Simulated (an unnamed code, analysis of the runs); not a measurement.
# From contact to tunnelling in a linear Tl chain, part 3 of 4

How fast does the current decay across a gap in a linear Tl chain?

unnamed code; DFT PBE, plane waves, PAW; relaxation of a chain's period (the session's first sound run).

So far, conductance of the junction (G₀): step 4 (the open system, stretch of the bond -0.2 Å, k-mesh 1×1×4) 2.96; step 5 (stretch of the bond 0.3 Å) 2.92; step 7 (stretch of the bond 0.7 Å) 2.59.

## 8. Transmission, stretch of the bond 1.2 Å, k-mesh 1×1×4

Level of this step: DFT PBE, plane waves, PAW; transmission of a junction in a chain (unnamed code).

The bond is now opened by 1.2 Å, the other bonds kept.

The cell differs from the one that the last finished run ended in (c 37.023 → 37.523 Å).

The input, input.yaml:

```yaml
crystal:
  lattice:
    - [7.5, 0.0, 0.0]
    - [0.0, 7.5, 0.0]
    - [0.0, 0.0, 37.5228172029]
  atoms:
    - { symbol: Tl, position: [0.5, 0.5, 0.0] }
    - { symbol: Tl, position: [0.5, 0.5, 0.080668288] }
    - { symbol: Tl, position: [0.5, 0.5, 0.161336576] }
    - { symbol: Tl, position: [0.5, 0.5, 0.242004865] }
    - { symbol: Tl, position: [0.5, 0.5, 0.322673153] }
    - { symbol: Tl, position: [0.5, 0.5, 0.403341441] }
    - { symbol: Tl, position: [0.5, 0.5, 0.515990271] }
    - { symbol: Tl, position: [0.5, 0.5, 0.596658559] }
    - { symbol: Tl, position: [0.5, 0.5, 0.677326847] }
    - { symbol: Tl, position: [0.5, 0.5, 0.757995135] }
    - { symbol: Tl, position: [0.5, 0.5, 0.838663424] }
    - { symbol: Tl, position: [0.5, 0.5, 0.919331712] }
kpoints:
  mp_grid: { grid: [1, 1, 4] }
scf:
  occupations: { method: fermi_dirac, width: 0.05 }
hamiltonian:
  xc: pbe
output:
  transmission:
    e_range: [-2, 2]
    de: 0.035
    kmesh: [1, 1]
    reduced_basis: true
    leads: [[11, 0]]
  dos: { projected: true, e_range: [-4, 3] }
  write_potential: true
  write_density: true
  volumetric_format: npy
```

Run with:

```bash
dft run input.yaml --threads 4 --pin off --max-ram 8192MiB --backend cpu --events-out ev --progress --plain --runs-dir out
```

Numbers of over 12 decimals in the logs are rounded to 6 here.

What it wrote:

```text
[...]
Crystal: 12 atoms, lattice volume = 2110.658 Å³
Basis set: ecut = 420 eV, 41333 PW (Γ)
Bands: 94, of which v1, the nominal top of the filled ones, is band 78 counted from 1 (77 counted from 0)
Symmetry: 16 space group operations
[...]
k-points: 3 of 4
[...]
basis      : 497 plane waves across, 47 finite elements along
  points     : 1, standing for a mesh of 1 x 1
[...]
filled         : 18.9 meV over the level at which it is neutral
    channels       : 3.000000e0 a spin
[...]
junction   : crystal 0 to crystal 0, -1.51 to 32.98 Å
    transmission   : 1.923205e0 a spin
[...]
conductance    : 2.5266e14 S/m² at 300 K (2.5467e14 on every other energy)
[...]
resistance     : 1.5334e-3 Ω µm² beyond half of each lead's own
[key lines of the parts left out:]
SCF converged after 12 iterations
Free energy (F): -137316.967462 eV
Fermi energy:    -0.733675 eV
```

Run time: 29 s. Hardware: 4 threads of Intel Xeon Platinum 8488C (Sapphire Rapids), shared host; peak memory 3.2 GiB; 1.7 min of CPU time.

Transmission, one spin against energy, zero at the Fermi level:

energy (eV), transmission, one spin and a bar:
```
    -2.00       0.00 
    -1.90       0.00 
    -1.79       0.00 
    -1.69       0.00 
    -1.58       0.00 
    -1.48       0.00 
    -1.37       0.00 
    -1.23       0.02 
    -1.12       0.35 ######
    -1.02       0.51 ########
    -0.92       0.59 #########
    -0.81       0.65 ##########
    -0.70       0.68 ###########
    -0.60       0.70 ###########
    -0.49       0.71 ###########
    -0.39       0.72 ###########
    -0.28       0.73 ###########
    -0.18       0.73 ###########
    -0.07       1.56 ########################
    -0.01       1.92 ##############################
     0.07       1.82 ############################
     0.17       1.54 ########################
     0.28       1.38 #####################
     0.38       1.31 ####################
     0.48       1.29 ####################
     0.59       1.30 ####################
     0.69       1.32 #####################
     0.80       1.34 #####################
     0.91       1.37 #####################
     1.01       1.39 ######################
     1.11       1.42 ######################
     1.22       1.44 ######################
     1.36       1.46 #######################
     1.47       1.47 #######################
     1.57       1.48 #######################
     1.68       1.49 #######################
     1.78       1.51 #######################
     1.89       1.55 ########################
     1.96       1.62 #########################
     1.99       0.85 #############
```

The conductance is 1.83 G₀, with 3 channels a spin open in the lead. The conductance is 0.71 times that of the last run that gave one. The lead's Hamiltonian steps by 2.2 meV, which the program lets pass, though it counts in the error estimate.

## 9. Transmission between the leads, stretch of the bond 1.8 Å, k-mesh 1×1×4

The bond is now opened by 1.8 Å, the other bonds kept.

The cell differs from the one that the last finished run ended in (c 37.523 → 38.123 Å).

The input, input.yaml:

```yaml
crystal:
  lattice:
    - [7.5, 0.0, 0.0]
    - [0.0, 7.5, 0.0]
    - [0.0, 0.0, 38.1228172029]
  atoms:
    - { symbol: Tl, position: [0.5, 0.5, 0.0] }
    - { symbol: Tl, position: [0.5, 0.5, 0.079398682] }
    - { symbol: Tl, position: [0.5, 0.5, 0.158797364] }
    - { symbol: Tl, position: [0.5, 0.5, 0.238196045] }
    - { symbol: Tl, position: [0.5, 0.5, 0.317594727] }
    - { symbol: Tl, position: [0.5, 0.5, 0.396993409] }
    - { symbol: Tl, position: [0.5, 0.5, 0.523607909] }
    - { symbol: Tl, position: [0.5, 0.5, 0.603006591] }
    - { symbol: Tl, position: [0.5, 0.5, 0.682405273] }
    - { symbol: Tl, position: [0.5, 0.5, 0.761803955] }
    - { symbol: Tl, position: [0.5, 0.5, 0.841202636] }
    - { symbol: Tl, position: [0.5, 0.5, 0.920601318] }
kpoints:
  mp_grid: { grid: [1, 1, 4] }
scf:
  occupations: { method: fermi_dirac, width: 0.05 }
hamiltonian:
  xc: pbe
output:
  transmission:
    e_range: [-2, 2]
    de: 0.035
    kmesh: [1, 1]
    reduced_basis: true
    leads: [[11, 0]]
  dos: { projected: true, e_range: [-4, 3] }
  write_potential: true
  write_density: true
  volumetric_format: npy
  elf: true
```

What it wrote:

```text
[...]
Crystal: 12 atoms, lattice volume = 2144.408 Å³
Basis set: ecut = 420 eV, 41951 PW (Γ)
Bands: 94, of which v1, the nominal top of the filled ones, is band 78 counted from 1 (77 counted from 0)
Symmetry: 16 space group operations
[...]
k-points: 3 of 4
[...]
basis      : 497 plane waves across, 48 finite elements along
  points     : 1, standing for a mesh of 1 x 1
[...]
filled         : 21.5 meV over the level at which it is neutral
    channels       : 3.000000e0 a spin
[...]
junction   : crystal 0 to crystal 0, -1.51 to 33.58 Å
    transmission   : 9.723362e-1 a spin
[...]
conductance    : 1.2576e14 S/m² at 300 K (1.2600e14 on every other energy)
[...]
resistance     : 5.5275e-3 Ω µm² beyond half of each lead's own
[key lines of the parts left out:]
SCF converged after 12 iterations
Free energy (F): -137316.838587 eV
Fermi energy:    -0.762382 eV
```

Elapsed: 29 s, on 4 threads; peak memory 3.2 GiB; 1.7 min of CPU time.

The conductance is 0.913 G₀, with 3 channels a spin open in the lead. The conductance is 0.50 times that of the last run that gave one. The lead's Hamiltonian steps by 3.6 meV, which the program lets pass, though it counts in the error estimate.

## 10. Landauer integrals

This step: Landauer integrals over the computed T(E), interpolated linearly between its energies (analysis of the runs above).

This step gave:

- conductance at 300 K, interpolated from T(E): 0.9080 G₀
- thermopower at 300 K: -8.242 μV/K
- Lorenz number over L0: 0.8569

T(E) held rigid; rough near sharp steps of T(E). Table of conductance at 300 K by shift of the leads' level:

```tsv
shift of the leads' level (eV)	conductance at 300 K (G₀)
-1.30	0.00314
-1.15	0.0871
-1.00	0.202
-0.90	0.262
-0.75	0.329
-0.60	0.374
-0.45	0.403
-0.30	0.421
-0.20	0.441
-0.05	0.800
0.10	0.842
0.25	0.685
0.40	0.646
0.55	0.653
0.65	0.669
0.80	0.700
0.95	0.734
1.10	0.771
1.25	0.811
1.35	0.839
1.50	0.886
1.65	0.946
```

T(E) held rigid; rough near sharp steps of T(E). Thermopower at 300 K against shift of the leads' level:

shift of the leads' level (eV), thermopower at 300 K (μV/K) and a bar from the least value:
```
    -1.30       -332 
    -1.20       -116 ###################
    -1.10        -46 #########################
    -1.00        -24 ###########################
    -0.90        -15 ############################
    -0.80        -10 ############################
    -0.70         -7 ############################
    -0.60         -5 #############################
    -0.50         -3 #############################
    -0.40         -2 #############################
    -0.30         -2 #############################
    -0.20        -10 ############################
    -0.10        -37 ##########################
     0.00         -8 ############################
     0.10         11 ##############################
     0.25          6 ##############################
     0.35          2 #############################
     0.45          0 #############################
     0.55         -1 #############################
     0.65         -2 #############################
     0.75         -2 #############################
     0.85         -2 #############################
     0.95         -2 #############################
     1.05         -2 #############################
     1.15         -2 #############################
     1.25         -2 #############################
     1.35         -3 #############################
     1.45         -3 #############################
     1.55         -3 #############################
     1.65         -4 #############################
```

The two levels move by half the bias each and T(E) is held rigid. Table of current from the zero-bias T(E) by bias:

```tsv
bias (V)	current from the zero-bias T(E) (μA)
0.000	0
0.100	6.89
0.200	13.0
0.300	18.3
0.400	23.0
0.500	27.4
0.600	31.6
0.700	35.8
0.800	39.9
0.900	44.0
1.000	48.0
1.100	52.0
1.200	56.1
1.300	60.1
1.400	64.0
1.500	68.0
1.600	71.9
1.700	75.8
1.800	79.6
1.900	83.4
2.000	87.1
```

The thermopower is -8.24 μV/K. The Lorenz ratio is 0.86, where the Wiedemann-Franz law gives 1. Moving the level by up to 0.1 eV either way gives -37 to 11 μV/K.

## 11. Transmission between the leads, stretch of the bond 2.5 Å, k-mesh 1×1×4

This step: DFT PBE, plane waves, PAW; transmission of a junction in a chain (unnamed code).

The bond is now opened by 2.5 Å, the other bonds kept.

The cell differs from the one that the last finished run ended in (c 38.123 → 38.823 Å).

The input, input.yaml:

```yaml
crystal:
  lattice:
    - [7.5, 0.0, 0.0]
    - [0.0, 7.5, 0.0]
    - [0.0, 0.0, 38.8228172029]
  atoms:
    - { symbol: Tl, position: [0.5, 0.5, 0.0] }
    - { symbol: Tl, position: [0.5, 0.5, 0.077967073] }
    - { symbol: Tl, position: [0.5, 0.5, 0.155934147] }
    - { symbol: Tl, position: [0.5, 0.5, 0.23390122] }
    - { symbol: Tl, position: [0.5, 0.5, 0.311868293] }
    - { symbol: Tl, position: [0.5, 0.5, 0.389835366] }
    - { symbol: Tl, position: [0.5, 0.5, 0.53219756] }
    - { symbol: Tl, position: [0.5, 0.5, 0.610164634] }
    - { symbol: Tl, position: [0.5, 0.5, 0.688131707] }
    - { symbol: Tl, position: [0.5, 0.5, 0.76609878] }
    - { symbol: Tl, position: [0.5, 0.5, 0.844065853] }
    - { symbol: Tl, position: [0.5, 0.5, 0.922032927] }
kpoints:
  mp_grid: { grid: [1, 1, 4] }
scf:
  occupations: { method: fermi_dirac, width: 0.05 }
hamiltonian:
  xc: pbe
output:
  transmission:
    e_range: [-2, 2]
    de: 0.035
    kmesh: [1, 1]
    reduced_basis: true
    leads: [[11, 0]]
  dos: { projected: true, e_range: [-4, 3] }
  write_potential: true
  write_density: true
  volumetric_format: npy
```

What it wrote:

```text
[...]
Crystal: 12 atoms, lattice volume = 2183.783 Å³
Basis set: ecut = 420 eV, 42657 PW (Γ)
Bands: 94, of which v1, the nominal top of the filled ones, is band 78 counted from 1 (77 counted from 0)
Symmetry: 16 space group operations
[...]
k-points: 3 of 4
[...]
basis      : 497 plane waves across, 49 finite elements along
  points     : 1, standing for a mesh of 1 x 1
[...]
filled         : 24.5 meV over the level at which it is neutral
    channels       : 3.000000e0 a spin
[...]
junction   : crystal 0 to crystal 0, -1.51 to 34.28 Å
    transmission   : 3.394769e-1 a spin
[...]
conductance    : 4.4118e13 S/m² at 300 K (4.4062e13 on every other energy)
[...]
resistance     : 2.0243e-2 Ω µm² beyond half of each lead's own
[key lines of the parts left out:]
SCF converged after 13 iterations
Free energy (F): -137316.764183 eV
Fermi energy:    -0.797294 eV
```

It took 30 s on 4 threads; peak memory 3.3 GiB.

The conductance is 0.320 G₀, with 3 channels a spin open in the lead. The conductance is 0.35 times that of the last run that gave one. The lead's Hamiltonian steps by 4.8 meV, which the program lets pass, though it counts in the error estimate.

## 12. Transmission between the leads, stretch of the bond 3.3 Å, k-mesh 1×1×4

The bond is now opened by 3.3 Å, the other bonds kept.

The cell differs from the one that the last finished run ended in (c 38.823 → 39.623 Å).

input.yaml, the sections that differ from step 11:

```yaml
crystal:
  lattice:
    - [7.5, 0.0, 0.0]
    - [0.0, 7.5, 0.0]
    - [0.0, 0.0, 39.6228172029]
  atoms:
    - { symbol: Tl, position: [0.5, 0.5, 0.0] }
    - { symbol: Tl, position: [0.5, 0.5, 0.076392888] }
    - { symbol: Tl, position: [0.5, 0.5, 0.152785776] }
    - { symbol: Tl, position: [0.5, 0.5, 0.229178664] }
    - { symbol: Tl, position: [0.5, 0.5, 0.305571552] }
    - { symbol: Tl, position: [0.5, 0.5, 0.38196444] }
    - { symbol: Tl, position: [0.5, 0.5, 0.541642672] }
    - { symbol: Tl, position: [0.5, 0.5, 0.61803556] }
    - { symbol: Tl, position: [0.5, 0.5, 0.694428448] }
    - { symbol: Tl, position: [0.5, 0.5, 0.770821336] }
    - { symbol: Tl, position: [0.5, 0.5, 0.847214224] }
    - { symbol: Tl, position: [0.5, 0.5, 0.923607112] }
# kpoints, scf, hamiltonian, output: as in step 11
```

What it wrote:

```text
[...]
Crystal: 12 atoms, lattice volume = 2228.783 Å³
Basis set: ecut = 420 eV, 43533 PW (Γ)
Bands: 94, of which v1, the nominal top of the filled ones, is band 78 counted from 1 (77 counted from 0)
Symmetry: 16 space group operations
[...]
k-points: 3 of 4
[...]
basis      : 497 plane waves across, 50 finite elements along
  points     : 1, standing for a mesh of 1 x 1
[...]
filled         : 26.8 meV over the level at which it is neutral
    channels       : 3.000000e0 a spin
[...]
junction   : crystal 0 to crystal 0, -1.51 to 35.08 Å
    transmission   : 8.951318e-2 a spin
[...]
conductance    : 1.1826e13 S/m² at 300 K (1.1773e13 on every other energy)
[...]
resistance     : 8.2136e-2 Ω µm² beyond half of each lead's own
[key lines of the parts left out:]
SCF converged after 13 iterations
Free energy (F): -137316.731072 eV
Fermi energy:    -0.835985 eV
```

Run time: 29 s. Hardware: 4 threads; peak memory 3.3 GiB.

The conductance is 0.0859 G₀, with 3 channels a spin open in the lead. The conductance is 0.27 times that of the last run that gave one. The lead's Hamiltonian steps by 5.5 meV, which the program lets pass, though it counts in the error estimate.

## 13. The open system, stretch of the bond 4.2 Å, k-mesh 1×1×3

The bond is now opened by 4.2 Å, the other bonds kept.

The cell differs from the one that the last finished run ended in (c 39.623 → 40.523 Å).

input.yaml, the sections that differ from step 12:

```yaml
crystal:
  lattice:
    - [7.5, 0.0, 0.0]
    - [0.0, 7.5, 0.0]
    - [0.0, 0.0, 40.5228172029]
  atoms:
    - { symbol: Tl, position: [0.5, 0.5, 0.0] }
    - { symbol: Tl, position: [0.5, 0.5, 0.074696224] }
    - { symbol: Tl, position: [0.5, 0.5, 0.149392448] }
    - { symbol: Tl, position: [0.5, 0.5, 0.224088672] }
    - { symbol: Tl, position: [0.5, 0.5, 0.298784896] }
    - { symbol: Tl, position: [0.5, 0.5, 0.37348112] }
    - { symbol: Tl, position: [0.5, 0.5, 0.551822656] }
    - { symbol: Tl, position: [0.5, 0.5, 0.62651888] }
    - { symbol: Tl, position: [0.5, 0.5, 0.701215104] }
    - { symbol: Tl, position: [0.5, 0.5, 0.775911328] }
    - { symbol: Tl, position: [0.5, 0.5, 0.850607552] }
    - { symbol: Tl, position: [0.5, 0.5, 0.925303776] }
kpoints:
  mp_grid: { grid: [1, 1, 3] }
# scf, hamiltonian, output: as in step 12
```

What it wrote:

```text
[...]
Crystal: 12 atoms, lattice volume = 2279.408 Å³
Basis set: ecut = 420 eV, 44535 PW (Γ)
Bands: 94, of which v1, the nominal top of the filled ones, is band 78 counted from 1 (77 counted from 0)
Symmetry: 16 space group operations
[...]
k-points: 2 of 3
[...]
basis      : 497 plane waves across, 51 finite elements along
  points     : 1, standing for a mesh of 1 x 1
[...]
filled         : 27.8 meV over the level at which it is neutral
    channels       : 3.000000e0 a spin
[...]
junction   : crystal 0 to crystal 0, -1.51 to 35.98 Å
    transmission   : 1.945788e-2 a spin
[...]
conductance    : 2.6200e12 S/m² at 300 K (2.6136e12 on every other energy)
[...]
resistance     : 3.7925e-1 Ω µm² beyond half of each lead's own
[key lines of the parts left out:]
SCF converged after 13 iterations
Free energy (F): -137316.718948 eV
Fermi energy:    -0.878428 eV
```

Wall time 27 s (4 threads); peak memory 2.6 GiB; 96 s of CPU time.

The conductance is 0.0190 G₀, with 3 channels a spin open in the lead. The conductance is 0.22 times that of the last run that gave one. The lead's Hamiltonian steps by 5.9 meV, which the program lets pass, though it counts in the error estimate.

## 14. Side by side

Times are for 4 threads of Intel Xeon Platinum 8488C (Sapphire Rapids), shared host. Results by setting:

```tsv
no.	stretch of the bond (Å)	conductance at 300 K (G₀)	time	memory (GiB)
1	-0.2	2.965	37 s	3.1
2	0.3	2.923	26 s	3.1
3	0.7	2.590	25 s	3.1
4	1.2	1.834	29 s	3.2
5	1.8	0.9130	29 s	3.2
6	2.5	0.3203	30 s	3.3
7	3.3	0.08586	29 s	3.3
8	4.2	0.01902	27 s	2.6
```

The runs together. The transmission by energy, zero at the Fermi level:

```tsv
energy (eV)	-0.2	0.3	1.2	1.8	3.3	4.2
-2.000	0	0	0	0	0	0
-1.790	0	0	0	0	0	0
-1.615	0	0	0	0	0	0
-1.405	0	0	0	0	0	0
-1.195	0	0.892	0.166	0.0467	0.00272	4.8e-4
-0.985	0.999	0.987	0.542	0.214	0.0136	0.00247
-0.810	0.999	0.990	0.647	0.307	0.0238	0.00458
-0.600	0.999	0.991	0.701	0.374	0.0354	0.00729
-0.390	0.998	0.990	0.722	0.411	0.0453	0.0100
-0.215	0.998	0.990	0.728	0.429	0.0527	0.0124
-0.005	2.98	2.94	1.92	0.972	0.0895	0.0195
0.205	2.95	2.87	1.47	0.707	0.0826	0.0212
0.415	2.92	2.81	1.29	0.643	0.0917	0.0263
0.590	2.92	2.81	1.30	0.658	0.106	0.0330
0.800	2.92	2.82	1.34	0.699	0.130	0.0450
1.010	2.93	2.83	1.39	0.748	0.164	0.0644
1.185	2.93	2.84	1.43	0.793	0.206	0.0908
1.395	2.94	2.84	1.47	0.852	0.283	0.148
1.605	2.94	2.84	1.49	0.924	0.424	0.277
1.815	2.94	2.83	1.52	1.06	0.758	0.660
```

## 15. The trend

This step: exponential fit of the tunnelling conductance (analysis of the runs above).

A straight line through the logarithm tests for exponential decay.

Conductance of the junction against stretch of one bond:

```tsv
stretch of one bond (Å)	conductance of the junction (G₀)
1.800	0.913
2.500	0.320
3.300	0.0859
4.200	0.0190
```

Least-squares line through the logarithm of the conductance of the junction (ln values against stretch of one bond). The fit:

```tsv
slope	intercept	r.m.s. residual	points
-1.618	2.863	0.03515	4
```

By hand, from the two widest gaps: β = ln(0.0859 / 0.0190) / 0.9 Å = 1.67 per Å. With G ∝ exp(−2κd), κ = 0.837 Å⁻¹, and a flat barrier of ħ²κ²/2m = 3.81 eV·Å² × κ² = 2.67 eV would give it.

(Continued in part 4 of 4.)

[Logs are printed without paths, hosts, clocks, repeated set-up lines and the standing remarks that a program may print on its own settings, such as how far it seeks lower states.]

[Hosts, paths, dates, database ids (printed as entryN), source tags and the programs' standing remarks are cut or masked in the printed files.]
